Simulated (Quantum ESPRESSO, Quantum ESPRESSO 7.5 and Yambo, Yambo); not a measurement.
## Beyond one shot: BP (honeycomb monolayer)

Wanted: G0W0 and self-consistent gaps of BP (honeycomb monolayer).

Method: PBE and many-body steps on it, plane waves, in Quantum ESPRESSO 7.5 and Yambo 5.3.0.

## Step 1: The structure

The cell holds 2 atoms: 1 B and 1 P. Its edges and angles: a = 3.213 Å, b = 3.213 Å, c = 14.000 Å, α = 90.0°, β = 90.0°, γ = 120.0°. Vacuum lies along c.

The structure was relaxed with PBE. The runs that relaxed it are not among those shown.

## Step 2: Empty states on the mesh, 9×9×1 mesh, 62 bands

This step: Quantum ESPRESSO 7.5; DFT, PBE, plane waves, norm-conserving pseudopotentials.

The sums over transitions need many empty states on a uniform mesh; this step solves for them.

pw.in

```
&control
  calculation = 'nscf'
  prefix = 'x'
  outdir = 'o'
  pseudo_dir = 'pseudo'
/
&system
  ibrav = 0
  nat = 2
  ntyp = 2
  ecutwfc = 68.0
  nbnd = 62
  force_symmorphic = .true.
/
&electrons
  conv_thr = 1e-9
  electron_maxstep = 80
  diago_full_acc = .true.
  diago_thr_init = 5e-6
/
ATOMIC_SPECIES
  B 10.81 B.upf
  P 30.974 P.upf
CELL_PARAMETERS angstrom
  3.2130031113 0.0000000002 0.0000000000
  -1.6065015558 2.7825423167 0.0000000000
  0.0000000000 0.0000000000 14.0000000000
ATOMIC_POSITIONS crystal
  B 0.3333333333 0.6666666667 0.5000000000
  P 0.6666666667 0.3333333333 0.5000000000
K_POINTS automatic
  9 9 1 0 0 0
```

Run with:

```sh
> OMP_NUM_THREADS=1 mpirun -n 4 pw.x -nk 4 -in pw.in > pw.out
```

The program printed:

```text
Program PWSCF v.7.5 starts

     This program is part of the open-source Quantum ESPRESSO suite
     for quantum simulation of materials; please cite
         "P. Giannozzi et al., J. Phys.:Condens. Matter 21 395502 (2009);
         "P. Giannozzi et al., J. Phys.:Condens. Matter 29 465901 (2017);
         "P. Giannozzi et al., J. Chem. Phys. 152 154105 (2020);
     in publications or presentations arising from this work. More details at

     Atomic positions and unit cell read from directory:
     o/x.save/

     Message from routine setup:
[...]
k =-0.0000 0.2566 0.0000 (  7980 PWs)   bands (ev):

[...]
23.6156  24.4085  25.6657  25.7585  26.0333  26.4448  26.5625  26.6550
    26.8811  27.4376  27.6187  27.7559  27.8499  27.8815  28.9687  29.4327
    30.0761  30.1954  30.4470  30.5055  30.8543  31.8121

          k =-0.0000 0.3849 0.0000 (  7982 PWs)   bands (ev):

     [... further k-points ...]

     highest occupied, lowest unoccupied level (ev):    -2.4907   -1.5921

     XML data file, pseudopotentials, collected wavefunctions

=------------------------------------------------------------------------------=
   JOB DONE.
=------------------------------------------------------------------------------=
```

Run time: 12 s. Hardware: 4 MPI ranks of Arm Neoverse V1, shared host; peak memory 0.41 GiB.

Numbers from this step:

```yaml
gap: 0.8986 eV
k_of_the_valence_top: 0.3333, 0.3333, 0
k_of_the_conduction_bottom: 0.3333, 0.3333, 0
least_direct_gap: 0.8986 eV
k_points_computed: 12
lowest_point_of_the_top_converged_band_above_the_valence_top: 32.21 eV
```

On this mesh the gap is 0.899 eV.

The density comes from a self-consistent run that is not shown.

## Step 3: Conversion and set-up

This step: Yambo 5.3.0; conversion and set-up on PBE, plane waves, norm-conserving pseudopotentials.

The states are converted to the many-body program's format and the q mesh is built.

Run with:

```sh
> (cd o/x.save; p2y > p2y.log; mv SAVE ../..); yambo > setup.log
```

The program printed:

```text
 Yambo, version 5.3.0

 [02] CORE Variables Setup
 =========================

  [02.01] Unit cells
  ==================

  Cell kind             :  HCP
  Atoms in the cell     :  B  P
  number of B  atoms    :  1
  number of P  atoms    :  1

  List of atomic masses
  Mass of B     :  10.81000
  Mass of P     :  30.97400

  List of atomic coordinates    : [cc]
  B1       : -0.49256E-09   3.5055       13.228      order 1
  P1       :   3.03585   1.75275  13.22808  order 2

  Alat factors          :   6.07170   5.25824  26.45617 [a.u.]
  Direct lattice volume :  844.6515 [a.u.]
[...]
K/Q-points units:
 rlu = crystal or reduced units; cc = cartesian coordinates; iku = interal k-units

 Q [ 1]         [rlu]:  0.000000  0.000000  0.000000
 Q [ 2]         [rlu]:  0.21098E-17  0.11111       0.0000
 Q [ 3]         [rlu]:  0.42196E-17  0.22222       0.0000
[...]
Q [ 8]         [rlu]:  0.111111  0.333333  0.000000
 Q [ 9]         [rlu]:  0.111111  0.444444  0.000000
 Q [10]         [rlu]:  0.222222  0.222222  0.000000
 Q [11]         [rlu]:  0.222222  0.333333  0.000000
 Q [12]         [rlu]:  0.333333  0.333333  0.000000

  [03.01] X indexes
  =================

   [03.01.01] Sigma indexes
   ========================

 [06] Game Over & Game summary
```

## Step 4: G0W0

Now the one-shot GW correction: screening in the RPA, then the self-energy of the levels asked for.

This step: G0W0 on PBE, plane waves, norm-conserving pseudopotentials.

gw1.in

```
HF_and_locXC
gw0
dyson
ppa
em1d
rim_cut
rim_w
RandQpts= 3000000
RandGvec= 100 RL
CUTGeo= "slab z"
RandGvecW= 9 RL
EXXRLvcs= 68 Ry
VXCRLvcs= 272 Ry
Chimod= "HARTREE"
% BndsRnXp
 1 | 62 |
%
NGsBlkXp= 8 Ry
% LongDrXp
 1 | 1 | 0 |
%
% GbndRnge
 1 | 62 |
%
DysSolver= "n"
ExtendOut
PPAPntXp= 27.21138 eV
% QPkrange
 1 | 12 | 1 | 8 |
%
```

Run with:

```sh
> OMP_NUM_THREADS=1 mpirun -n 4 yambo -F gw1.in -J gw1 -C gw1 > gw1.log
```

The program printed:

```text
 Yambo, version 5.3.0

 [02] CORE Variables Setup
 =========================

  [... cell, symmetries and grids as in the set-up ...]

  [02.05] Energies & Occupations
  ==============================

  [X] === General ===
  [X] Electronic Temperature                        :  0.000000  0.000000 [eV K]
  [X] Bosonic    Temperature                        :  0.000000  0.000000 [eV K]
  [X] Finite Temperature mode                       : no
  [X] El. density                                   :  0.63916E+23 [cm-3]
  [X] Fermi Level                                   : -2.490705 [eV]

  [X] === Gaps and Widths ===
  [X] Conduction Band Min                           :  0.898596 [eV]
  [X] Valence Band Max                              :  0.000000 [eV]
  [X] Filled Bands                                  :   4
  [X] Empty Bands                                   :    5   62
  [X] Direct Gap                                    :  0.898596 [eV]
  [X] Direct Gap localized at k                     :  12
  [X] Indirect Gap                                  :  0.898596 [eV]
  [X] Indirect Gap between kpts                     :  12  12
  [X] Last valence band width                       :  2.750236 [eV]
  [X] 1st conduction band width                     :  3.404645 [eV]

 [03] Transferred momenta grid and indexing
 ==========================================

 IBZ Q-points                                      :  12
 BZ  Q-points                                      :   81

 K/Q-points units:
 rlu = crystal or reduced units; cc = cartesian coordinates; iku = interal k-units

 Q [ 1]         [rlu]:  0.000000  0.000000  0.000000
 Q [ 2]         [rlu]:  0.21098E-17  0.11111       0.0000
 Q [ 3]         [rlu]:  0.42196E-17  0.22222       0.0000
 Q [ 4]         [rlu]:  0.63294E-17  0.33333       0.0000
 Q [ 5]         [rlu]:  0.84392E-17  0.44444       0.0000
 Q [ 6]         [rlu]:  0.111111  0.111111  0.000000
 Q [ 7]         [rlu]:  0.111111  0.222222  0.000000
 Q [ 8]         [rlu]:  0.111111  0.333333  0.000000
 Q [ 9]         [rlu]:  0.111111  0.444444  0.000000
 Q [10]         [rlu]:  0.222222  0.222222  0.000000
 Q [11]         [rlu]:  0.222222  0.333333  0.000000
 Q [12]         [rlu]:  0.333333  0.333333  0.000000

 [04] Coloumb potential Random Integration (RIM)
 ===============================================

 Performing RIM of v_slab

  [04.01] RIM initialization
  ==========================

  * Diagonal components only detected *

  8 x (sBL volume)        :  0.029005 [a.u.]
  sBZ random points       :  3000000
  Points outside the sBZ  :  24001124
  RL volume               :  0.293672 [a.u.]
  Integrated volume       :  0.293658 [a.u.]

  [04.02] RIM integrals
  =====================

  Gamma point sphere radius             :  0.031175 [a.u.]
  Points outside the sphere             :  2398760
  [Int_sBZ(q=0) 1/q^2]*(Vol_sBZ)^(-1/3) =:  7.241914
                                 should be <:  7.795600

  Summary of Coulomb integrals for non-metallic bands |Q|[au] RIM/Bare

  Q [1] 0.100000E-4 0.928975 * Q [2] 0.132769 0.899213
  Q [6] 0.229963 0.987876 * Q [3] 0.265538 0.999048
  Q [7] 0.351274 1.008890 * Q [4] 0.398307 1.009723
  Q [10] 0.459925 1.009142 * Q [8] 0.478705 1.008838
  Q [5] 0.531076 1.007832 * Q [11] 0.578727 1.006894
  Q [9] 0.608424 1.006371 * Q [12] 0.689888 1.005094
  Non-periodic chartesian directions : none
  Optical renormalization            :  26.45617 [au]
  Polarizability dimension           : length

 [05] Coloumb potential CutOffslab
 =================================

 Cut directionsZ
 Slab Cutoff:Z
 Symmetry test passed : yes

 [06] Dipoles
 ============

  [06.01] Setup: observables and procedures
  =========================================

 [07] Dynamic Dielectric Matrix (PPA)
 ====================================

 [WR./gw1//ndb.pp]---------------------------------------------------------------
  Brillouin Zone Q/K grids (IBZ/BZ)                :   12   81   12   81
  RL vectors                                       :  10053 [WF]
[...]
<4|nlXC|4> = -16.22386  0.41253E-17 <4|lXC|4> = -13.53967 -0.37763E-15
 <5|nlXC|5> = -1.494055  0.81841E-19 <5|lXC|5> = -4.000692 -0.11073E-23
 <6|nlXC|6> = -6.554429  0.80437E-18 <6|lXC|6> = -11.86837 -0.18882E-15
[...]
Corrections @ K [2] :  [eV]
[...]
Corrections @ K [3] :  [eV]
[...]
Corrections @ K [4] :  [eV]
[...]
Corrections @ K [5] :  [eV]
[...]
[... 6 further k-points ...]
  Corrections @ K [12] :  [eV]
[...]
<6|nlXC|6> = -3.308433  0.30663E-18 <6|lXC|6> = -7.644517 -0.17702E-16
 <7|nlXC|7> = -4.993633  0.15422E-18 <7|lXC|7> = -10.95073 -0.25754E-28
 <8|nlXC|8> = -4.833619 -0.82534E-18 <8|lXC|8> = -10.16117 -0.18882E-15

  [08.01] Hartree-Fock occupations report
  =======================================

  [Hartree-Fock] === General ===
  [Hartree-Fock] Electronic Temperature             :  0.000000  0.000000 [eV K]
  [Hartree-Fock] Bosonic    Temperature             :  0.000000  0.000000 [eV K]
  [Hartree-Fock] Finite Temperature mode            : no
  [Hartree-Fock] El. density                        :  0.63916E+23 [cm-3]
  [Hartree-Fock] Fermi Level                        : -2.490705 [eV]

  [Hartree-Fock] === Gaps and Widths ===
  [Hartree-Fock] Conduction Band Min                :  4.095669 [eV]
  [Hartree-Fock] Valence Band Max                   : -0.852918 [eV]
  [Hartree-Fock] Filled Bands                       :   4
  [Hartree-Fock] Empty Bands                        :    5   62
  [Hartree-Fock] Direct Gap                         :  4.948587 [eV]
  [Hartree-Fock] Direct Gap localized at k          :  12
  [Hartree-Fock] Indirect Gap                       :  4.948587 [eV]
  [Hartree-Fock] Indirect Gap between kpts          :  12  12
  [Hartree-Fock] Last valence band width            :  4.902579 [eV]
  [Hartree-Fock] 1st conduction band width          :  5.353836 [eV]

 [09] Dyson equation: Newton solver
 ==================================

  [09.01] RIM-W interpolation
  ===========================

  [WARNING] RIM-W works only for 2D semiconductors with slab cutoff
  Found compatible q grid: 2D
  q_min[ 1 ]:  0.11111      0.63699E-12   0.0000     [rlu]
   0.111111  0.055556  0.000000 [iku]
  q_min[ 2 ]:  0.21098E-17  0.11111       0.0000     [rlu]
  -0.79863E-11  0.11111       0.0000     [iku]
  G-vectors :   9
  G-vectors loaded:   61
  Number of interpolated frequencies:  2

  Evaluating coefficients q = 0
  Evaluating coefficients q = 0

  [09.02] RIM-W integrals
  =======================

  8 x (sBL volume)        :  0.029005 [a.u.]
  sBZ random points       :  3000000
  Points outside the sBZ  :  24001124
  RL volume               :  0.293672 [a.u.]
  Integrated volume       :  0.293658 [a.u.]

  [09.03] RIM integrals
  =====================

  Comparison between head Wc = W - v averages: < Wc > [au] RIM-W/RIM

   < -Wc [Q = 1] > 0.282610E-1 0.454088E-4 * < -Wc [Q = 2] > 0.004782 0.004660
   < -Wc [Q = 3] > 0.946398E-3 0.927860E-3 * < -Wc [Q = 4] > 0.323424E-3 0.319690E-3
   < -Wc [Q = 5] > 0.145434E-3 0.144337E-3 * < -Wc [Q = 6] > 0.001358 0.001325
   < -Wc [Q = 7] > 0.452292E-3 0.445843E-3 * < -Wc [Q = 8] > 0.194393E-3 0.192732E-3
   < -Wc [Q = 9] > 0.989237E-4 0.983673E-4 * < -Wc [Q = 10] > 0.216445E-3 0.214396E-3
   < -Wc [Q = 11] > 0.114163E-3 0.113493E-3 * < -Wc [Q = 12] > 0.691875E-4 0.689073E-4

  Comparison between head Wc = W - v averages: < Wc > [au] RIM-W/RIM

   < -Wc [G = 1,G`=0] > 0.282610E-1 0.454088E-4 * < -Wc [G = 2,G`=0] >-0.001299 0.000000
   < -Wc [G = 3,G`=0] >-0.001299 0.000000 * < -Wc [G = 4,G`=0] > 0.731440E-4  0.00000
   < -Wc [G = 5,G`=0] > 0.731440E-4  0.00000 * < -Wc [G = 6,G`=0] >-0.280097E-4  0.00000
   < -Wc [G = 7,G`=0] >-0.280097E-4  0.00000 * < -Wc [G = 8,G`=0] >-0.357060E-5  0.00000
   < -Wc [G = 9,G`=0] >-0.357060E-5  0.00000

 [10] G0W0 (W PPA)
 =================

 [  GW  ] Bands range     :    1   62
 [GW/PPA] G damping       :  0.100000 [eV]

 QP @ state[ 1 ] K range:   1  12
 QP @ state[ 1 ] b range:   1   8

  Sc/G bands                                       :    1   62
  Sc/G damping                                     :  0.100000 ev
  Sc bands terminator                              : no
  Sx RL components                                 :   7923

  QP @ state[ 1 ] K range                          :   1  12
  QP @ state[ 1 ] b range                          :   1   8
  GF energies kind                                 : Perdew, Burke & Ernzerhof(X)+Perdew, Burke & Ernzerhof(C)
  GF WF`s kind                                     : Perdew, Burke & Ernzerhof(X)+Perdew, Burke & Ernzerhof(C)
  Xs energies kind                                 : Perdew, Burke & Ernzerhof(X)+Perdew, Burke & Ernzerhof(C)
  Xs WF`s kind                                     : Perdew, Burke & Ernzerhof(X)+Perdew, Burke & Ernzerhof(C)

 [14] Game Over & Game summary
```

This step gave:

| Property | Result |
| --- | --- |
| G0W0 gap on the mesh | 1.931 eV |
| starting gap on the mesh | 0.8986 eV |
| k of the valence top | 0.3333, 0.3333, 0 |
| k of the conduction bottom | 0.3333, 0.3333, 0 |
| least direct G0W0 gap on the computed points | 1.931 eV |
| Z at the valence top | 0.7200 |
| Z at the conduction bottom | 0.7205 |

The gap on the mesh goes from 0.90 eV to 1.93 eV, a correction of +1.03 eV.

## Step 5: evGW0, cycle 1

This step: evGW0 on PBE, plane waves, norm-conserving pseudopotentials.

gw2.in, as its differences from gw1.in of step 4:

```diff
@@ -30 +30,2 @@
 %
+GfnQPdb= "E < ./gw1/ndb.QP"
```

Run with:

```sh
> OMP_NUM_THREADS=1 mpirun -n 4 yambo -F gw2.in -J gw2,gw1_W -C gw2 > gw2.log
```

The program printed:

```text
 Yambo, version 5.3.0

 [02] CORE Variables Setup
 =========================

  [... cell, symmetries and grids as in the set-up ...]

  [02.05] Energies & Occupations
  ==============================

  [X] === General ===
  [X] Electronic Temperature                        :  0.000000  0.000000 [eV K]
  [X] Bosonic    Temperature                        :  0.000000  0.000000 [eV K]
  [X] Finite Temperature mode                       : no
  [X] El. density                                   :  0.63916E+23 [cm-3]
  [X] Fermi Level                                   : -2.490705 [eV]

  [X] === Gaps and Widths ===
  [X] Conduction Band Min                           :  0.898596 [eV]
  [X] Valence Band Max                              :  0.000000 [eV]
  [X] Filled Bands                                  :   4
  [X] Empty Bands                                   :    5   62
  [X] Direct Gap                                    :  0.898596 [eV]
  [X] Direct Gap localized at k                     :  12
  [X] Indirect Gap                                  :  0.898596 [eV]
  [X] Indirect Gap between kpts                     :  12  12
  [X] Last valence band width                       :  2.750236 [eV]
  [X] 1st conduction band width                     :  3.404645 [eV]

 [03] Transferred momenta grid and indexing
 ==========================================

 IBZ Q-points                                      :  12
 BZ  Q-points                                      :   81

 K/Q-points units:
 rlu = crystal or reduced units; cc = cartesian coordinates; iku = interal k-units

 Q [ 1]         [rlu]:  0.000000  0.000000  0.000000
 Q [ 2]         [rlu]:  0.21098E-17  0.11111       0.0000
 Q [ 3]         [rlu]:  0.42196E-17  0.22222       0.0000
[...]
[G+QP] Empty Bands                                :    5   62
  [G+QP] Direct Gap                                 :  1.931384 [eV]
  [G+QP] Direct Gap localized at k                  :  12
  [G+QP] Indirect Gap                               :  1.931384 [eV]
  [G+QP] Indirect Gap between kpts                  :  12  12
  [G+QP] Last valence band width                    :  2.928256 [eV]
  [G+QP] 1st conduction band width                  :  3.768029 [eV]

  [coarse-grid] Minimum Bare Gap        [ev]:  0.898596
  [coarse-grid] Minimum Gap Correction  [ev]:  1.032788

  Eqp @ K [ 1]
  -13.37841  -4.40875  -1.62432  -1.62428   4.29573   6.16152   6.16154   5.44989
  Eqp @ K [ 2]
  -13.24350  -4.17303  -2.58928  -1.98881   4.62808   5.70614   5.68451   6.92633
  Eqp @ K [ 3]
  -12.69323  -4.57528  -3.54635  -2.71384   5.07848   5.26276   6.77863   6.48606
[...]
Eqp @ K [ 8]
  -11.28461  -7.47405  -4.27425  -1.77830   3.59518   5.34228   7.33321   8.42195
  Eqp @ K [ 9]
  -10.58732  -8.46048  -4.47295  -0.93946   2.45664   5.20083   8.80260   9.23351

 [08] Dipoles
 ============

  [08.01] Setup: observables and procedures
  =========================================

 [09] Dynamic Dielectric Matrix (PPA)
 ====================================

  Sc/G bands                                       :    1   62
  Sc/G damping                                     :  0.100000 ev
  Sc bands terminator                              : no
  Sx RL components                                 :   7923

  QP @ state[ 1 ] K range                          :   1  12
  QP @ state[ 1 ] b range                          :   1   8
  GF energies kind                                 : Perdew, Burke & Ernzerhof(X)+Perdew, Burke & Ernzerhof(C)+ E < ./gw1/ndb.QP + @E Fit
  GF WF`s kind                                     : Perdew, Burke & Ernzerhof(X)+Perdew, Burke & Ernzerhof(C)
  Xs energies kind                                 : Perdew, Burke & Ernzerhof(X)+Perdew, Burke & Ernzerhof(C)
  Xs WF`s kind                                     : Perdew, Burke & Ernzerhof(X)+Perdew, Burke & Ernzerhof(C)

 [16] Game Over & Game summary
```

This step gave:

| Property | Result |
| --- | --- |
| quasiparticle gap on the mesh | 2.084 eV |
| gap of the density functional on the mesh | 0.8986 eV |
| k of the valence top | 0.3333, 0.3333, 0 |
| k of the conduction bottom | 0.3333, 0.3333, 0 |
| least direct quasiparticle gap on the computed points | 2.084 eV |
| Z at the valence top | 0.7256 |
| Z at the conduction bottom | 0.7575 |

Against G0W0 in Yambo (9×9×1 mesh, 62 bands, screening to 108.8 eV, Godby-Needs plasmon pole), the gap moves by +0.153 eV.

The program's own table gives 2.335 eV, which is too large where the input levels are shifted: this version takes Σc at the unshifted level E₀, yet steps from the shifted one. The value above is the Newton step from E₀, E₀ + Z(Σc + Σx − Vxc), rebuilt from the printed columns.

## Step 6: evGW0, cycle 2

The corrected levels of the last cycle go back in.

gw3.in, as its differences from gw2.in of step 5:

```diff
@@ -30,2 +30,2 @@
 %
-GfnQPdb= "E < ./gw1/ndb.QP"
+GfnQPdb= "E < ./gw2_fix/ndb.QP"
```

Run with:

```sh
> OMP_NUM_THREADS=1 mpirun -n 4 yambo -F gw3.in -J gw3,gw1_W -C gw3 > gw3.log
```

The program printed:

```text
 Yambo, version 5.3.0

 [02] CORE Variables Setup
 =========================

  [... cell, symmetries and grids as in the set-up ...]

  [02.05] Energies & Occupations
  ==============================

  [X] === General ===
  [X] Electronic Temperature                        :  0.000000  0.000000 [eV K]
  [X] Bosonic    Temperature                        :  0.000000  0.000000 [eV K]
  [X] Finite Temperature mode                       : no
  [X] El. density                                   :  0.63916E+23 [cm-3]
[...]
Sx RL components                                 :   7923

  QP @ state[ 1 ] K range                          :   1  12
  QP @ state[ 1 ] b range                          :   1   8
  GF energies kind                                 : Perdew, Burke & Ernzerhof(X)+Perdew, Burke & Ernzerhof(C)+ E < ./gw1/ndb.QP + @E Fit+ E < ./gw2_fix/
  GF WF`s kind                                     : Perdew, Burke & Ernzerhof(X)+Perdew, Burke & Ernzerhof(C)
  Xs energies kind                                 : Perdew, Burke & Ernzerhof(X)+Perdew, Burke & Ernzerhof(C)
  Xs WF`s kind                                     : Perdew, Burke & Ernzerhof(X)+Perdew, Burke & Ernzerhof(C)

 [16] Game Over & Game summary
```

Numbers from this step:

- quasiparticle gap on the mesh: 2.106 eV
- gap of the density functional on the mesh: 0.8986 eV
- k of the valence top: 0.3333, 0.3333, 0
- k of the conduction bottom: 0.3333, 0.3333, 0
- least direct quasiparticle gap on the computed points: 2.106 eV

Against the cycle before, the gap moves by +0.021 eV.

The program's own table gives 2.388 eV, which is too large where the input levels are shifted: this version takes Σc at the unshifted level E₀, yet steps from the shifted one. The value above is the Newton step from E₀, E₀ + Z(Σc + Σx − Vxc), rebuilt from the printed columns.

(Part 1 of 2 ends here.)

[Paths, hosts, dates, memory and timing lines, banners, echoed tables and standing remarks are left out of the program output.]

[Logs are printed without paths, hosts, clocks, repeated set-up lines and the standing remarks that a program may print on its own settings, such as how far it seeks lower states.]

[Runs of the session that timed out or met a known fault of the program may be left out.]

[Hosts, paths, dates, database ids (printed as entryN), source tags and the programs' standing remarks are cut or masked in the printed files.]
